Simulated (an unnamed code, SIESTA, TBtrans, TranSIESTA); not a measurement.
# two K(100) faces with their outer planes 3.3 Å apart: electron transport

Which level of theory is enough for the transmission of two K(100) faces with their outer planes 3.3 Å apart? The current runs along the third cell vector; the first and last atoms are layers of the leads.

Program: SIESTA 5.4.2, TranSIESTA 5.4.2, TBtrans 5.4.2 and the unnamed code. Level of theory: PBE, numerical atomic orbitals (DZP), PseudoDojo norm-conserving files converted to PSML; other levels are named step by step, in the first sound run; inputs show where later runs differ. Results are calculated unless marked as measured.

### 1. Set-up

The cell holds 12 atoms: 12 K. Cell: a = 5.280 Å, b = 5.280 Å, c = 32.340 Å, α = 90.0°, β = 90.0°, γ = 90.0°. Regions: left electrode layer, 4 atoms (4 K); scattering region, 4 atoms (4 K); right electrode layer, 4 atoms (4 K). The structure's axis is c.

Structure file:

```cif
data_structure
_symmetry_space_group_name_H-M 'P 1'
_symmetry_Int_Tables_number 1
_cell_length_a 5.2800
_cell_length_b 5.2800
_cell_length_c 32.3400
_cell_angle_alpha 90.000
_cell_angle_beta 90.000
_cell_angle_gamma 90.000
_cell_volume 901.59
loop_
_atom_site_label
_atom_site_type_symbol
_atom_site_fract_x
_atom_site_fract_y
_atom_site_fract_z
_atom_site_occupancy
K1 K 0.00000 0.00000 0.04082 1
K2 K 0.50000 0.50000 0.12245 1
K3 K 0.00000 0.00000 0.20408 1
K4 K 0.50000 0.50000 0.28571 1
K5 K 0.00000 0.00000 0.36735 1
K6 K 0.50000 0.50000 0.44898 1
K7 K 0.00000 0.00000 0.55102 1
K8 K 0.50000 0.50000 0.63265 1
K9 K 0.00000 0.00000 0.71429 1
K10 K 0.50000 0.50000 0.79592 1
K11 K 0.00000 0.00000 0.87755 1
K12 K 0.50000 0.50000 0.95918 1
```

### 2. Bulk run of the lead

First the electrode alone: a periodic run of one principal layer, saved for the self-energies. Its Fermi level is the reference for all that follows.

The input, ELEC.fdf:

```
SystemLabel ELEC
NumberOfAtoms 4
NumberOfSpecies 1
%block ChemicalSpeciesLabel
  1 19 K
%endblock ChemicalSpeciesLabel
LatticeConstant 1.0 Ang
%block LatticeVectors
  5.280000 0.000000 0.000000
  0.000000 5.280000 0.000000
  0.000000 0.000000 10.560000
%endblock LatticeVectors
AtomicCoordinatesFormat Ang
%block AtomicCoordinatesAndAtomicSpecies
  0.000000 0.000000 1.320000 1
  2.640000 2.640000 3.960000 1
  0.000000 0.000000 6.600000 1
  2.640000 2.640000 9.240000 1
%endblock AtomicCoordinatesAndAtomicSpecies
XC.Functional GGA
XC.Authors PBE
PAO.BasisSize DZP
PAO.EnergyShift 0.01 Ry
PAO.SplitNorm 0.15
Mesh.Cutoff 300 Ry
ElectronicTemperature 300 K
Spin non-polarized
MaxSCFIterations 200
SCF.MustConverge true
SCF.DM.Tolerance 0.0001
SCF.H.Tolerance 0.001 eV
SCF.Mixer.Method Pulay
SCF.Mixer.Weight 0.05
SCF.Mixer.History 10
WriteMullikenPop 1
%block kgrid.MonkhorstPack
  6 0 0 0.0
  0 6 0 0.0
  0 0 10 0.0
%endblock kgrid.MonkhorstPack
Diag.ParallelOverK true
TS.HS.Save true
TS.DE.Save true
```

Launch:

```console
OMP_NUM_THREADS=1 mpirun -n 4 siesta ELEC.fdf > dzp.lead.out
```

Log:

```text
[set-up: chosen lines alone; mixer, timer, moment and ruler lines and repeats of a warning are left out throughout]
                           *  WELCOME TO SIESTA  *
reinit: Reading from file ELEC.fdf
reinit: System Label: ELEC
Semicore shell(s) with  8 electrons included in the valence for K
%block PAO.Basis                 # Define Basis set
# WARNING: This information might be incomplete!
K                     4                    # Species label, number of l-shells
 n=3   0   1                         # n, l, Nzeta
   3.476
   1.000
 n=4   0   2                         # n, l, Nzeta
  10.012      7.726
   1.000      1.000
 n=3   1   1                         # n, l, Nzeta
   4.065
   1.000
 n=4   1   1                         # n, l, Nzeta
  10.012
   1.000
%endblock PAO.Basis
siesta: System type = bulk
initatomlists: Number of atoms, orbitals, and projectors:      4    36    72
redata: Spin configuration                          = none
redata: Mesh Cutoff                                 =   300.0000 Ry
redata: Max. number of SCF Iter                     =      200
Total number of electrons:    36.000000
siesta: k-grid: Number of k-points = 204
Attempting to read DM from file... Failed...
InitMesh: MESH = 60 x 60 x 120 = 432000
InitMesh: Mesh cutoff (required, used) =   300.000   356.892 Ry
[...]
iscf     Eharris(eV)        E_KS(eV)     FreeEng(eV)     dDmax    Ef(eV) dHmax(eV)
   scf:    1    -3269.796828    -3268.450439    -3268.457049  0.562930 -2.576644  1.982521
   scf:    2    -3268.495931    -3268.473270    -3268.479881  0.005142 -2.582882  1.855101
   scf:    3    -3268.749255    -3268.626406    -3268.633025  0.070311 -2.670130  0.033461
   scf:    4    -3268.616723    -3268.622072    -3268.628692  0.013268 -2.689895  0.327901
   scf:    5    -3268.629979    -3268.626449    -3268.633071  0.011966 -2.677210  0.000635
mix: Pulay -- inversion failed, > SVD [rank/size] 2 / 4
   scf:    6    -3268.626449    -3268.626449    -3268.633071  0.000023 -2.677190  0.000013
SCF Convergence by DM+H criterion
max |DM_out - DM_in|         :     0.0000229004
max |H_out - H_in|      (eV) :     0.0000134080
SCF cycle converged after 6 iterations
[...]
siesta: E_KS(eV) =            -3268.6264
[...]
Max    0.000000    constrained
[...]
siesta: Final energy (eV):
siesta:  Band Struct. =    -734.680400
siesta:       Kinetic =    1112.784045
siesta:       Hartree =    1036.355219
siesta:         Edftu =       0.000000
siesta:       Eso     =       0.000000
siesta:    Ext. field =       0.000000
siesta:         Exch. =    -643.173918
siesta:         Corr. =     -47.692794
siesta:     Bulk bias =       0.000000
siesta:   Exch.-corr. =    -690.866712
siesta:  Ion-electron =   -3283.825344
siesta:       Ion-ion =   -1443.073656
siesta:       Ekinion =       0.000000
siesta: D3 dispersion =       0.000000
siesta:         Total =   -3268.626449
siesta:         Fermi =      -2.677190
[...]
WARNING: BASIS_ENTHALPY and BASIS_HARRIS_ENTHALPY files are deprecated. They will be removed in future releases.
[...]
Mulliken Atomic Populations:
Atom #   charge [q] valence [e]  Species
     1    -0.000000    9.000000  K
     2     0.000000    9.000000  K
     3    -0.000000    9.000000  K
     4     0.000000    9.000000  K
--------------------
 Total    -0.000000
[...]
Job completed
Job completed
```

Run time: 4.4 s. Hardware: 4 MPI ranks of Arm Neoverse V1, shared host; peak memory 0.81 GiB.

This step gave:

| Item | Value |
| --- | --- |
| free energy | -3268.6331 eV |
| Fermi energy | -2.677 eV |
| orbitals | 36 |
| largest coupling past the next principal layer | 0 eV |

SIESTA lists orbital radii in bohr. The longest on the lead's atoms, 10.01 bohr, is 5.30 Å, so two such orbitals overlap up to 10.60 Å; the nearest atoms of layers two apart are 13.72 Å apart. The projectors of the pseudopotentials let the Hamiltonian reach a little farther than the overlap.

A principal layer may touch only the next one. The stored Hamiltonian has no element past the next layer.

### 3. Self-consistent junction, 0 V, case PBE, DZP

This step: PBE, numerical atomic orbitals (DZP), PseudoDojo norm-conserving files converted to PSML; open system by non-equilibrium Green functions (TranSIESTA 5.4.2).

Now the junction itself. A periodic cycle gives a start, then the density is found from Green functions with open boundaries, summed on a complex contour that starts below the deepest valence shell.

The input, DEV.fdf:

```
SystemLabel DEV
NumberOfAtoms 12
NumberOfSpecies 1
%block ChemicalSpeciesLabel
  1 19 K
%endblock ChemicalSpeciesLabel
LatticeConstant 1.0 Ang
%block LatticeVectors
  5.280000 0.000000 0.000000
  0.000000 5.280000 0.000000
  0.000000 0.000000 32.340000
%endblock LatticeVectors
AtomicCoordinatesFormat Ang
%block AtomicCoordinatesAndAtomicSpecies
  0.000000 0.000000 1.320000 1
  2.640000 2.640000 3.960000 1
  0.000000 0.000000 6.600000 1
  2.640000 2.640000 9.240000 1
  0.000000 0.000000 11.880000 1
  2.640000 2.640000 14.520000 1
  0.000000 0.000000 17.820000 1
  2.640000 2.640000 20.460000 1
  0.000000 0.000000 23.100000 1
  2.640000 2.640000 25.740000 1
  0.000000 0.000000 28.380000 1
  2.640000 2.640000 31.020000 1
%endblock AtomicCoordinatesAndAtomicSpecies
XC.Functional GGA
XC.Authors PBE
PAO.BasisSize DZP
PAO.EnergyShift 0.01 Ry
PAO.SplitNorm 0.15
Mesh.Cutoff 300 Ry
ElectronicTemperature 300 K
Spin non-polarized
MaxSCFIterations 200
SCF.MustConverge true
SCF.DM.Tolerance 0.002
SCF.H.Tolerance 0.03 eV
TS.SCF.DM.Tolerance 0.0001
TS.SCF.H.Tolerance 2.205e-04 Ry
SCF.Mixer.Method Pulay
SCF.Mixer.Weight 0.05
SCF.Mixer.History 10
WriteMullikenPop 1
%block kgrid.MonkhorstPack
  6 0 0 0.0
  0 6 0 0.0
  0 0 2 0.0
%endblock kgrid.MonkhorstPack
%block TS.Elecs
  Left
  Right
%endblock TS.Elecs
%block TS.Elec.Left
  HS ELEC.TSHS
  DM-init bulk
  chemical-potential Left
  semi-inf-direction -A3
  electrode-position 1
  bulk true
  Eta 0.0001 eV
  Out-of-core true
  tbt.Out-of-core false
%endblock TS.Elec.Left
%block TS.Elec.Right
  HS ELEC.TSHS
  DM-init bulk
  chemical-potential Right
  semi-inf-direction +A3
  electrode-position end -1
  bulk true
  Eta 0.0001 eV
  Out-of-core true
  tbt.Out-of-core false
%endblock TS.Elec.Right
%block TS.ChemPots
  Left
  Right
%endblock TS.ChemPots
%block TS.ChemPot.Left
  mu V/2
  contour.eq
    begin
      C-Left
      T-Left
    end
%endblock TS.ChemPot.Left
%block TS.Contour.C-Left
  part circle
  from -60.0 eV + V/2 to -10 kT + V/2
  points 40
  method g-legendre
%endblock TS.Contour.C-Left
%block TS.Contour.T-Left
  part tail
  from prev to inf
  points 10
  method g-fermi
%endblock TS.Contour.T-Left
%block TS.ChemPot.Right
  mu -V/2
  contour.eq
    begin
      C-Right
      T-Right
    end
%endblock TS.ChemPot.Right
%block TS.Contour.C-Right
  part circle
  from -60.0 eV - V/2 to -10 kT - V/2
  points 40
  method g-legendre
%endblock TS.Contour.C-Right
%block TS.Contour.T-Right
  part tail
  from prev to inf
  points 10
  method g-fermi
%endblock TS.Contour.T-Right
TS.Elecs.Neglect.Principal true
TS.Contours.Eq.Pole 2.5 eV
%block TS.Contours.nEq
  neq
%endblock TS.Contours.nEq
%block TS.Contour.nEq.neq
  part line
  from -|V|/2 - 5 kT to |V|/2 + 5 kT
  delta 0.02 eV
  method mid-rule
%endblock TS.Contour.nEq.neq
Diag.ParallelOverK true
SaveElectrostaticPotential true
DM.UseSaveDM true
SolutionMethod transiesta
TS.Voltage 0 eV
TS.SCF.dQ.Converge false
TS.Contours.nEq.Eta 0.005 eV
```

Launch:

```console
OMP_NUM_THREADS=1 mpirun -n 4 siesta DEV.fdf > dzp.scf0.out
```

Log:

```text
[set-up: chosen lines alone; mixer, timer, moment and ruler lines and repeats of a warning are left out throughout]
                           *  WELCOME TO SIESTA  *
reinit: Reading from file DEV.fdf
reinit: System Label: DEV
Semicore shell(s) with  8 electrons included in the valence for K
# WARNING: This information might be incomplete!
siesta: System type = bulk
initatomlists: Number of atoms, orbitals, and projectors:     12   108   216
redata: Spin configuration                          = none
redata: Mesh Cutoff                                 =   300.0000 Ry
redata: Max. number of SCF Iter                     =      200
Total number of electrons:   108.000000
siesta: k-grid: Number of k-points = 46
Electrode: Left has very few k-points in the semi-infinite direction, at least 20 is recommended.
ts: Voltage                                         =    0.0000 Volts
ts: Electronic temperature                          =  300.000000 K
ts: Solution method                                 =    BTD
ts:           >> Electrodes <<
ts: >> Left
ts:   Semi-infinite direction for electrode         = negative wrt. E3
ts:   Chemical shift                                =    0.000000 eV
ts:   Electronic temperature                        =  300.000000 K
ts:   Bulk H, S in electrode region                 =    T
ts: >> Right
ts:   Semi-infinite direction for electrode         = positive wrt. E3
ts:   Chemical shift                                =    0.000000 eV
ts:   Electronic temperature                        =  300.000000 K
ts:   Bulk H, S in electrode region                 =    T
ts:            >> Residual contour <<
ts:    Number of poles                              =   16
ts:          >> Equilibrium contour <<
 Left principal cell is perfect!
 Right principal cell is perfect!
Attempting to read DM, EDM from TSDE file... Failed...
Attempting to read DM from file... Failed...
transiesta: Initialization run using siesta
InitMesh: MESH = 60 x 60 x 360 = 1296000
InitMesh: Mesh cutoff (required, used) =   300.000   342.474 Ry
[...]
iscf     Eharris(eV)        E_KS(eV)     FreeEng(eV)     dDmax    Ef(eV) dHmax(eV)
   scf:    1    -9809.658041    -9805.246827    -9805.274340  0.564835 -2.562213  4.045375
   scf:    2    -9804.962501    -9805.252368    -9805.280205  0.022662 -2.616244  2.835573
   scf:    3    -9805.329370    -9805.384055    -9805.411741  0.018868 -2.578509  2.840617
   scf:    4    -9805.924315    -9805.666363    -9805.694126  0.030849 -2.620575  2.343983
   scf:    5    -9805.933854    -9805.820606    -9805.848220  0.038529 -2.724224  0.303402
   scf:    6    -9805.820327    -9805.821501    -9805.849156  0.002219 -2.728043  0.115723
   scf:    7    -9805.820356    -9805.821396    -9805.849057  0.001318 -2.728758  0.158079
   scf:    8    -9805.821759    -9805.821693    -9805.849365  0.000735 -2.729887  0.021267
SCF Convergence by DM+H criterion
max |DM_out - DM_in|         :     0.0007348438
max |H_out - H_in|      (eV) :     0.0212674331
SCF cycle converged after 8 iterations
[...]
*  WELCOME TO TRANSIESTA  *
[...]
transiesta: Initializing bulk DM in electrodes.
[...]
transiesta: Charge distribution, target =    108.00000
Total charge                  [Q]  :    108.00344
Device                        [D]  :     35.68741
Left                          [E1] :    35.67950
Left                 / device [C1] :     0.31826
Right                         [E2] :    35.67950
Right                / device [C2] :     0.31826
Other                         [O]  :      0.32050
Excess charge                [dQ]  :  3.43734E-03
ts-q:         D        E1        C1        E2        C2         dQ
ts-q:    35.819    35.680     0.364    35.680     0.363  0.225E+00
[...]
iscf     Eharris(eV)        E_KS(eV)     FreeEng(eV)     dDmax    Ef(eV) dHmax(eV)
ts-scf:    1   -12942.001572   -12941.407886   -12941.407886  0.035077 -2.729887  2.373189
ts-q:    35.487    35.680    -0.225    35.680    -0.225 -0.128E+01
ts-scf:    2   -12906.597300   -12931.145041   -12931.145041  0.171542 -2.729887 12.169742
ts-q:    35.724    35.680     0.344    35.680     0.344  0.906E-01
ts-scf:    3   -12947.264375   -12940.916957   -12940.916957  0.168984 -2.729887  0.804363
ts-q:    35.702    35.680     0.333    35.680     0.333  0.467E-01
ts-scf:    4   -12940.480701   -12940.696785   -12940.696785  0.007466 -2.729887  0.388867
ts-q:    35.664    35.680     0.299    35.680     0.299 -0.582E-01
ts-scf:    5   -12939.421237   -12940.086653   -12940.086653  0.016882 -2.729887  0.517010
ts-q:    35.656    35.680     0.290    35.680     0.290 -0.838E-01
ts-scf:    6   -12939.758055   -12939.929216   -12939.929216  0.003738 -2.729887  0.737617
ts-q:    35.697    35.680     0.326    35.680     0.326  0.279E-01
ts-scf:    7   -12941.140686   -12940.547998   -12940.547998  0.017050 -2.729887  0.237468
ts-q:    35.679    35.680     0.313    35.680     0.313 -0.156E-01
ts-scf:    8   -12940.060263   -12940.308903   -12940.308903  0.007011 -2.729887  0.149517
ts-q:    35.683    35.680     0.317    35.680     0.317 -0.323E-02
ts-scf:    9   -12940.485070   -12940.396533   -12940.396533  0.002025 -2.729887  0.045105
mix: Pulay -- inversion failed, > SVD [rank/size] 5 / 8
ts-q:    35.687    35.680     0.320    35.680     0.320  0.649E-02
ts-scf:   10   -12940.501303   -12940.448777   -12940.448777  0.001570 -2.729887  0.043524
ts-q:    35.687    35.680     0.320    35.680     0.320  0.569E-02
ts-scf:   11   -12940.439241   -12940.444029   -12940.444029  0.000141 -2.729887  0.036455
ts-q:    35.685    35.680     0.319    35.680     0.319  0.197E-02
ts-scf:   12   -12940.399357   -12940.421826   -12940.421826  0.000612 -2.729887  0.004374
ts-q:    35.685    35.680     0.318    35.680     0.318  0.152E-02
ts-scf:   13   -12940.416981   -12940.419419   -12940.419419  0.000078 -2.729887  0.000474
SCF Convergence by DM+H criterion
max |DM_out - DM_in|         :     0.0000781926
max |H_out - H_in|      (eV) :     0.0004738166
     Q(TS) - Q(dev)          :     0.0015241389
SCF cycle converged after 13 iterations
[...]
siesta: E_KS(eV) =            -9805.8413
[...]
Max    0.139199    constrained
[...]
Max    0.139199    constrained
[...]
transiesta: Charge distribution, target =    108.00000
Total charge                  [Q]  :    108.00152
Device                        [D]  :     35.68521
Left                          [E1] :    35.67950
Left                 / device [C1] :     0.31841
Right                         [E2] :    35.67950
Right                / device [C2] :     0.31841
Other                         [O]  :      0.32050
Excess charge                [dQ]  :  1.52414E-03
[...]
siesta: Final energy (eV):
siesta:  Band Struct. =   -2211.443396
siesta:       Kinetic =    3338.025873
siesta:       Hartree =    3162.030659
siesta:         Edftu =       0.000000
siesta:       Eso     =       0.000000
siesta:    Ext. field =       0.000000
siesta:         Exch. =   -1929.299471
siesta:         Corr. =    -143.028242
siesta:     Bulk bias =       0.000000
siesta:   Exch.-corr. =   -2072.327714
siesta:  Ion-electron =   -9964.844477
siesta:       Ion-ion =   -4268.725663
siesta:       Ekinion =       0.000000
siesta: D3 dispersion =       0.000000
siesta:         Total =   -9805.841322
ts:         E-dN  =       0.000000
ts:     Band Stru =    -736.573579
ts:       Kinetic =    1112.647565
ts:      Ion-elec =  -10874.044267
ts:         Total =  -12940.419419
siesta:         Fermi =      -2.729887
siesta: Atomic forces (eV/Ang):
siesta:      1   -0.000000    0.000000    0.000052
siesta:      2   -0.000000    0.000000   -0.001399
siesta:      3    0.000000    0.000000   -0.003276
siesta:      4   -0.000000    0.000000    0.005268
siesta:      5    0.000000    0.000000    0.001588
siesta:      6    0.000000   -0.000000    0.139199
siesta:      7   -0.000000   -0.000000   -0.139199
siesta:      8    0.000000    0.000000   -0.001587
siesta:      9    0.000000   -0.000000   -0.005269
siesta:     10   -0.000000    0.000000    0.003276
siesta:     11    0.000000    0.000000    0.001399
siesta:     12    0.000000   -0.000000   -0.000052
siesta: ----------------------------------------
siesta:    Tot    0.000000   -0.000000   -0.000000
[...]
WARNING: BASIS_ENTHALPY and BASIS_HARRIS_ENTHALPY files are deprecated. They will be removed in future releases.
[...]
Mulliken Atomic Populations:
Atom #   charge [q] valence [e]  Species
     1    -0.000000    9.000000  K
     2     0.000009    8.999991  K
     3     0.000634    8.999366  K
     4     0.000402    8.999598  K
     5    -0.007958    9.007958  K
     6     0.006150    8.993850  K
     7     0.006151    8.993849  K
     8    -0.007957    9.007957  K
     9     0.000401    8.999599  K
    10     0.000634    8.999366  K
    11     0.000009    8.999991  K
    12     0.000000    9.000000  K
--------------------
 Total    -0.001524
[...]
Job completed
Job completed
```

Run time: 27 s. Hardware: 4 MPI ranks; peak memory 1.1 GiB.

This step gave:

```
orbitals                         : 108
excess charge of the open region : 0.00152 e
```

The open region is not held to a fixed charge; it ends 0.0015 electron over neutrality, which is small.

(Part 1 of 5 ends here.)

[Logs are printed without paths, hosts, clocks, repeated set-up lines and the standing remarks that a program may print on its own settings, such as how far it seeks lower states.]

[Hosts, paths, dates, database ids (printed as entryN), source tags and the programs' standing remarks are cut or masked in the printed files.]

[The hand estimate by Mott's formula is printed only where it lies within 25 % of the full integral.]
